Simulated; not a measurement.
# LaScH6 (built on the sites of a database entry of LaAlH6), mode at Γ of 482.9i cm⁻¹, pattern of space group no. 148: energy from the parent against largest atomic shift, fitted and tested on a withheld row

System: LaScH6 (built on the sites of a database entry of LaAlH6), mode at Γ of 482.9i cm⁻¹, pattern of space group no. 148, 1 La, 1 Sc and 6 H in the cell. Cell as run: a = 4.377, b = 4.377, c = 4.377 Å, angles 94.8, 94.8, 94.8°, 8 atoms. From the study “LaScH6 (built on the sites of a database entry of LaAlH6): following an unstable mode”.

Method: DFT PBEsol, scalar-relativistic, plane waves, PAW. Settings shared by all rows: cutoff 420 eV. Each path keeps the symmetry of its pattern, so a lower phase may lie along a pattern not tried. The q mesh stands for a supercell only 8.8 Å across, so branches between the solved wavevectors are rough. Spin-orbit coupling is left out, which can matter for the heavy elements here. The starting cell was built on a prototype and not taken from a measurement, so the phase need not exist.

Computed values, one withheld:

| largest atomic shift (Å) | energy from the parent (meV/atom) |
| --- | --- |
| 0 | 0.00 |
| 0.04 | -0.52 |
| 0.08 | -2.04 |
| 0.14 | -6.02 |
| 0.22 | -13.75 |
| 0.32 | -24.98 |
| 0.45 | ? |
| 0.6 | -34.25 |

Q: What energy from the parent should the row at largest atomic shift = 0.45 Å hold? Fit a suitable law to the other rows.

**Law.** Measured from the parent, where it is zero, the energy is expanded in even powers of the amplitude, as for a mode whose two signs are alike. In symbols, E = c2 u² + c4 u⁴ + c6 u⁶, with energy from the parent in meV/atom.

**Fit.** Least squares on 6 rows gives c2 = -322.942, c4 = 826.724 and c6 = -538.712.

```csv
largest atomic shift (Å),computed,fit,computed − fit
0.04,-0.52,-0.515,-0.005
0.08,-2.04,-2.033,-0.007
0.14,-6.02,-6.016,-0.004
0.22,-13.75,-13.755,0.005
0.32,-24.98,-24.979,-0.001
0.6,-34.25,-34.250,0.000
```

The quadratic term is negative, so the parent is unstable along this mode; the fit's minimum lies at u = 0.513 Å, 37.6 meV/atom down.

**Prediction.** At largest atomic shift = 0.45 Å the law predicts -35.968 meV/atom. The computed value is -36.26 meV/atom, 0.292 below the prediction (0.8 % of it). The row lies between fitted rows, so this is an interpolation. The miss is 66 times the rms residual of the fit, 0.004.

Wall times in the study that this comes from, which may hold more runs than are used here (PBEsol, LaScH6, 8 atoms, cutoff 420 eV), all on 8 threads of Intel Xeon Platinum 8259CL at 2.50GHz (Skylake/Cascade Lake), shared host:

| run | k-mesh | q-mesh | runs | wall time |
| --- | --- | --- | --- | --- |
| SCF | 6×6×6 | – | 1 | 1 s |
| cell relaxation | 6×6×6 | – | 1 | 4.6 s |
| cell relaxation | 9×9×9 | – | 1 | 5.9 s |
| cell relaxation | 10×10×10 | – | 1 | 7.8 s |
| DFPT phonons and Raman tensors | 10×10×10 | – | 1 | 3.9 min |
| DFPT phonons | 10×10×10 | 2×2×2 | 1 | 3.4 min |
| SCF | 10×10×10 | – | 8 | 1.9 to 3 s each |

[Logs are printed without paths, hosts, clocks, repeated set-up lines and the standing remarks that a program may print on its own settings, such as how far it seeks lower states.]

[Hosts, paths, dates, database ids (printed as entryN), source tags and the programs' standing remarks are cut or masked in the printed files.]
